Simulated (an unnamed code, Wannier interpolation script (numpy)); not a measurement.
# honeycomb Bi sheet capped with H on both sides: spin Hall conductivity from Wannier functions, part 2 of 2

Wanted: a Wannier model of honeycomb Bi sheet capped with H on both sides with spin–orbit coupling and its spin Hall conductivity.

unnamed code; PBE, plane waves, spinors with spin–orbit coupling; Wannier interpolation.

So far. Step 4 (SCF on spinors): The run, held to time reversal, converged; its Fermi energy lies at -1.79 eV on this program's zero. Step 5 (Topological invariants): The Z₂ index is 1: the filled bands are those of a quantum spin Hall system, with protected edge states across the direct gap.

### 6. Overlaps and projections

Level of this step: PBE plane-wave DFT on spinors with spin-orbit coupling, norm-conserving fully relativistic potentials; Wannier functions (unnamed code).

The dense sums are done on a tight-binding model made from this coarse mesh. The frozen window covers the Fermi energy, where the model has to be best; the outer window reaches high to give the trial orbitals states to project on.

Trial orbitals: Bi 6s, Bi 6p and H 1s (20 spinor functions). The windows are counted from -1.62 eV, midway between the highest filled and the lowest empty state of the run before: outer to 10.0 eV above it, frozen to 3.1 eV.

The input, input.yaml:

```yaml
crystal:
  lattice:
    - [5.5173117626, 0.0, 0.0]
    - [-2.7586558813, 4.778132147, 0.0]
    - [0.0, 0.0, 16.73]
  atoms:
    - { symbol: Bi, position: [0.3333333333, 0.6666666667, 0.4973243715] }
    - { symbol: Bi, position: [0.6666666667, 0.3333333333, 0.5026756285] }
    - { symbol: H, position: [0.3333333333, 0.6666666667, 0.6056920664] }
    - { symbol: H, position: [0.6666666667, 0.3333333333, 0.3943079336] }
kpoints:
  mp_grid: { grid: [5, 5, 1] }
scf:
  occupations: { method: fermi_dirac, width: 0.05 }
  n_extra_bands: 10
  max_iter: 120
hamiltonian:
  xc: pbe
  pseudopotentials: { kind: nc_fr }
magnetization:
  noncollinear: true
  spin_orbit: true
basis:
  ecutwfc: 780.0
checkpoint:
  read: ck
  post_process_only: true
output:
  wannier:
    kmesh: [3, 3, 1]
    projections:
      - { species: Bi, l: s, shell: 6 }
      - { species: Bi, l: p, shell: 6 }
      - { species: H, l: s, shell: 1 }
    seedname: w
    disentanglement:
      window: [-13.93, 8.38]
      frozen_window: [-13.93, 1.45]
      conv_tol: 1.0e-07
      mix: 1.0
    minimise: true
    conv_tol: 1.0e-05
    max_iter: 1500
    write_tb: true
```

The run is started by

```
$ dft run input.yaml --threads 4 --pin off --max-ram 10240MiB --backend cpu --events-out ev --progress --plain --runs-dir out
```

Numbers of over 12 decimals in the logs are rounded to 6 here.

The program printed:

```text
[...]
Crystal: 4 atoms, lattice volume = 441.044 Å³
Basis set: ecut = 780 eV, 21869 PW (Γ)
Bands: 42, of which v1, the nominal top of the filled ones, is band 32 counted from 1 (31 counted from 0)
Symmetry: 12 space group operations + 12 with time reversal
[...]
k-points: 5 of 25
Projection manifold: j_resolved (fully-relativistic pseudo-atomic orbitals)
[...]
SCF 1: post-processed at a frozen density
[...]
WARN: eigensolver did not converge in 5 slots of this pass, the one above among them; of largest residual over every band (k=3): 4 band(s) unlocked (lowest unlocked band 38, counted from 0; max residual 4.81e-5 eV among the unlocked bands, 4.81e-5 eV over every band); of lowest unlocked band (k=3): band 38
the Wannier pass solved 5 of the 9 points of its mesh, and has the states at the others by symmetry: states obtained by the crystal's operations at points that were solved too leave a residual of 3.51e-13 eV (read by the count's bands and the next), within 1.11e-5 eV
[...]
post-processed at a frozen density (a non-self-consistent diagonalisation pass)
Frozen density: held to its close (this run's Kohn–Sham map moves it by 1.020 times the closing residual that it is held to, a close tighter than 2.5e-8 e/Å³ being held as that figure; up to 4 times is held)
Magnetization: |M| = 0.0000 μB,  M = (+0.0000, +0.0000, +0.0000) μB
Absolute magnetization: 0.0000 μB (∫|m|)
  site 0: m = (+0.0000, +0.0000, +0.0000) μB, |m| = 0.0000 μB  (R = 0.75 Å)
  site 1: m = (+0.0000, +0.0000, +0.0000) μB, |m| = 0.0000 μB  (R = 0.75 Å)
  site 2: m = (+0.0000, +0.0000, +0.0000) μB, |m| = 0.0000 μB  (R = 0.75 Å)
  site 3: m = (+0.0000, +0.0000, +0.0000) μB, |m| = 0.0000 μB  (R = 0.75 Å)
Free energy (F): -4474.081004 eV
[...]
Internal energy: -4474.081004 eV  (E = F + TS)
E sigma→0 (E₀):  -4474.081004 eV
Entropy (-TS):   -0.000000 eV (-0.000 meV/atom)
Fermi energy:    -1.794262 eV
[...]
--- Band table (eV; the first three rows and the last of 5) ---
  k-point 0: bands = [... 28 lower, -3.9377, -3.9377, -3.2848, -3.2848, -1.1188, -1.1188, 0.0802, 0.0802, ... 6 higher]
  k-point 1: bands = [... 28 lower, -4.0229, -4.0229, -3.3758, -3.3758, -0.6945, -0.6945, 0.2631, 0.2631, ... 6 higher]
  k-point 2: bands = [... 28 lower, -4.2933, -4.2933, -3.3494, -3.3494, 0.0990, 0.0990, 0.9422, 0.9422, ... 6 higher]
  k-point 4: bands = [... 28 lower, -4.6475, -4.6475, -2.5592, -2.5592, -0.4165, -0.4165, 1.0934, 1.0934, ... 6 higher]
Wannier search: line search 1 of at most 1500: gauge-dependent spread (as the search counts it) 10.3566913 Å², largest recent change 3.9e0 Å² and fall left 5.4e-2 Å² against conv_tol 1.0e-5 Å², 0 stops escaped
WARN: <dir> 16 periodic images of 16 elements of H(R) lie 4.88e-4 to 1.95e-3 Å beyond their element's nearest image, near the 9.77e-4 Å window within which an element is shared among its images; whether they share it moves the interpolated H(k) by 1.5e-2 eV (Frobenius norm, root mean square over the Brillouin zone); at the model's own mesh points H(k) does not change
```

Wall time 3.2 min (4 threads of Arm Neoverse V2, shared host); peak memory 4.9 GiB; 13 min of CPU time.

Read from the output:

- gauge-invariant spread: 38.95 Å²
- total spread: 46.36 Å²
- line searches of the spread: 30
- subspace iterations: 17

The run warns that some states missed the solver's threshold; the test on the path below shows whether that reached the model.

### 7. Interpolation on dense meshes

The spin Berry curvature peaks sharply where spin–orbit coupling splits states near the Fermi energy, so the sum is repeated on finer meshes, and a temperature smooths the occupation step.

A script picks the subspace from the projections, lowers the spread by a short descent, and takes spin and orbital operators from the orthonormalised projections. Pairs of states closer than 0.02 eV are damped in the spin and orbital sums (the key broadening serves the optics alone). Meshes are rounded to multiples of the Wannier mesh, and the results are averaged over the point group, which imposes its zeros and equalities. The tops of the windows are set anew from the energies on the Wannier mesh. The cell holds 16.7 Å along the normal, vacuum included. Logs give S/cm of that cell; tables and results give the sheet's conductance, and components with a current or field along the normal have no meaning.

The input, berry.in:

```
seed = w
model = projections
fermi_energy = -1.62099
temperature = 100
threads = 4
meshes = 33 33 1  72 72 1  111 111 1
reduce_mesh = true
outer_window = -13.93 8.30
frozen_window = -13.93 1.70
subspace_iterations = 15
spread_steps = 150
start = atomic
broadening = 0.1
bands_file = bands.tsv
path = 0 0 0  0.5 -0 0  0.33333333 0.33333333 0  0 0 0
check_window = 2.0
```

The run is started by

```
$ python berry.py berry.in
```

The program printed:

```text
Wannier interpolation of Berry-phase quantities

 bands 84, functions 20, k-points 9 (3 3 1), neighbours 8
 states in the outer window: 54 to 62; frozen: 18 to 18
 subspace: Omega_I = 38.9743 A^2 after 15 iterations; least singular value of the projections 4.44e-01; spread descent 49 steps; share on the trial orbitals 0.9646
 total spread 46.3891 A^2
   n      centre (A)                     spread (A^2)
   1    0.0000    3.7070    8.5190     2.1239
   2    0.0000    3.7070    8.5190     2.1239
   3    2.7587    1.0711    8.2110     2.1239
   4    2.7587    1.0711    8.2110     2.1239
   5    0.0000    3.2241    7.3703     2.9427
   6    0.0000    3.2241    7.3703     2.9427
[...]
sums are averaged over 24 operations of the point group (12 with time reversal)

 bands on the path within 2.0 eV of the Fermi level: miss against the run's own, r.m.s. 52.9 meV, largest 159 meV (422 levels)
 model ready after 0 s

 anomalous Hall conductivity at the Fermi level (S/cm)
   mesh            T = 0: yz          zx          xy    |  T: yz          zx          xy       seconds   points summed
   33   33    1          0.0         0.0         0.0  |         0.0         0.0         0.0       0.3      1089
   72   72    1          0.0         0.0         0.0  |         0.0         0.0         0.0       0.2       549
  111  111    1          0.0         0.0         0.0  |         0.0         0.0         0.0       0.3      1197
 mesh 33 33 1: spin Hall z:xy x:yz y:zx     244.8      -3.2      -1.8; orbital      95.1      13.1       9.3; Nernst   0.000   0.000   0.000
 mesh 72 72 1: spin Hall z:xy x:yz y:zx     242.2      -3.2      -1.8; orbital      95.0      13.2       9.0; Nernst   0.000   0.000   0.000
 mesh 111 111 1: spin Hall z:xy x:yz y:zx     242.2      -3.2      -1.8; orbital      95.0      13.2       9.0; Nernst   0.000   0.000   0.000
 largest part removed by the averaging on the shifted mesh 33 33 1 (noise of model and mesh): ahc 0, shc 0, ohc 2

 at the Fermi level, T = 100 K: states below 12.000, density of states 0.000 /eV a cell
[...]
plasma energies xx yy zz (eV):    0.000    0.000    0.000
[...]
spin Hall conductivity ((hbar/e) S/cm); rows current, columns field
   x        -4.3        0.0        0.0
             0.0        4.3       -3.2
             0.0        1.8        0.0
   y         0.0        4.3        3.2
             4.3        0.0        0.0
            -1.8        0.0        0.0
   z         0.0      242.2        0.0
          -242.2        0.0        0.0
             0.0        0.0        0.0
 orbital (atom-centred) Hall conductivity ((hbar/e) S/cm); rows current, columns field
   x       -24.4        0.0        0.0
             0.0       24.4       13.2
             0.0       -9.0        0.0
   y         0.0       24.4      -13.2
            24.4        0.0        0.0
             9.0        0.0        0.0
   z         0.0       95.0        0.0
           -95.0        0.0        0.0
             0.0        0.0        0.0
[...]
done after 1 s
```

Wall time 1.5 s (4 threads); peak memory 0.1 GiB; 3.3 s of CPU time.

The model misses the run's bands near the Fermi energy by more than 50 meV r.m.s. or 400 meV, so its sums are not taken as properties.

Read from the output:

| Quantity | Value |
| --- | --- |
| least singular value of the projections | 0.4439 |
| miss along the path near the Fermi energy, r.m.s. | 0.05286 eV |
| miss along the path near the Fermi energy, largest | 0.1585 eV |

### 8. Results

```yaml
hall_conductivities: none obtained
```

What this shows: No Hall value is taken from this chain: the model missed its limits, as told above.

[Logs and program files are shortened in this print: banners, set-up blocks, solver, clock and traceback lines can be left out without a mark of their own.]

[Logs are printed without paths, hosts, clocks, repeated set-up lines and the standing remarks that a program may print on its own settings, such as how far it seeks lower states.]

[Hosts, paths, dates, database ids (printed as entryN), source tags and the programs' standing remarks are cut or masked in the printed files.]

[Where a cell is said to come from a database of computed structures, the database is the Materials Project.]

[Lattice constants of own cells that a recipe calls measured were typed without a cited source.]
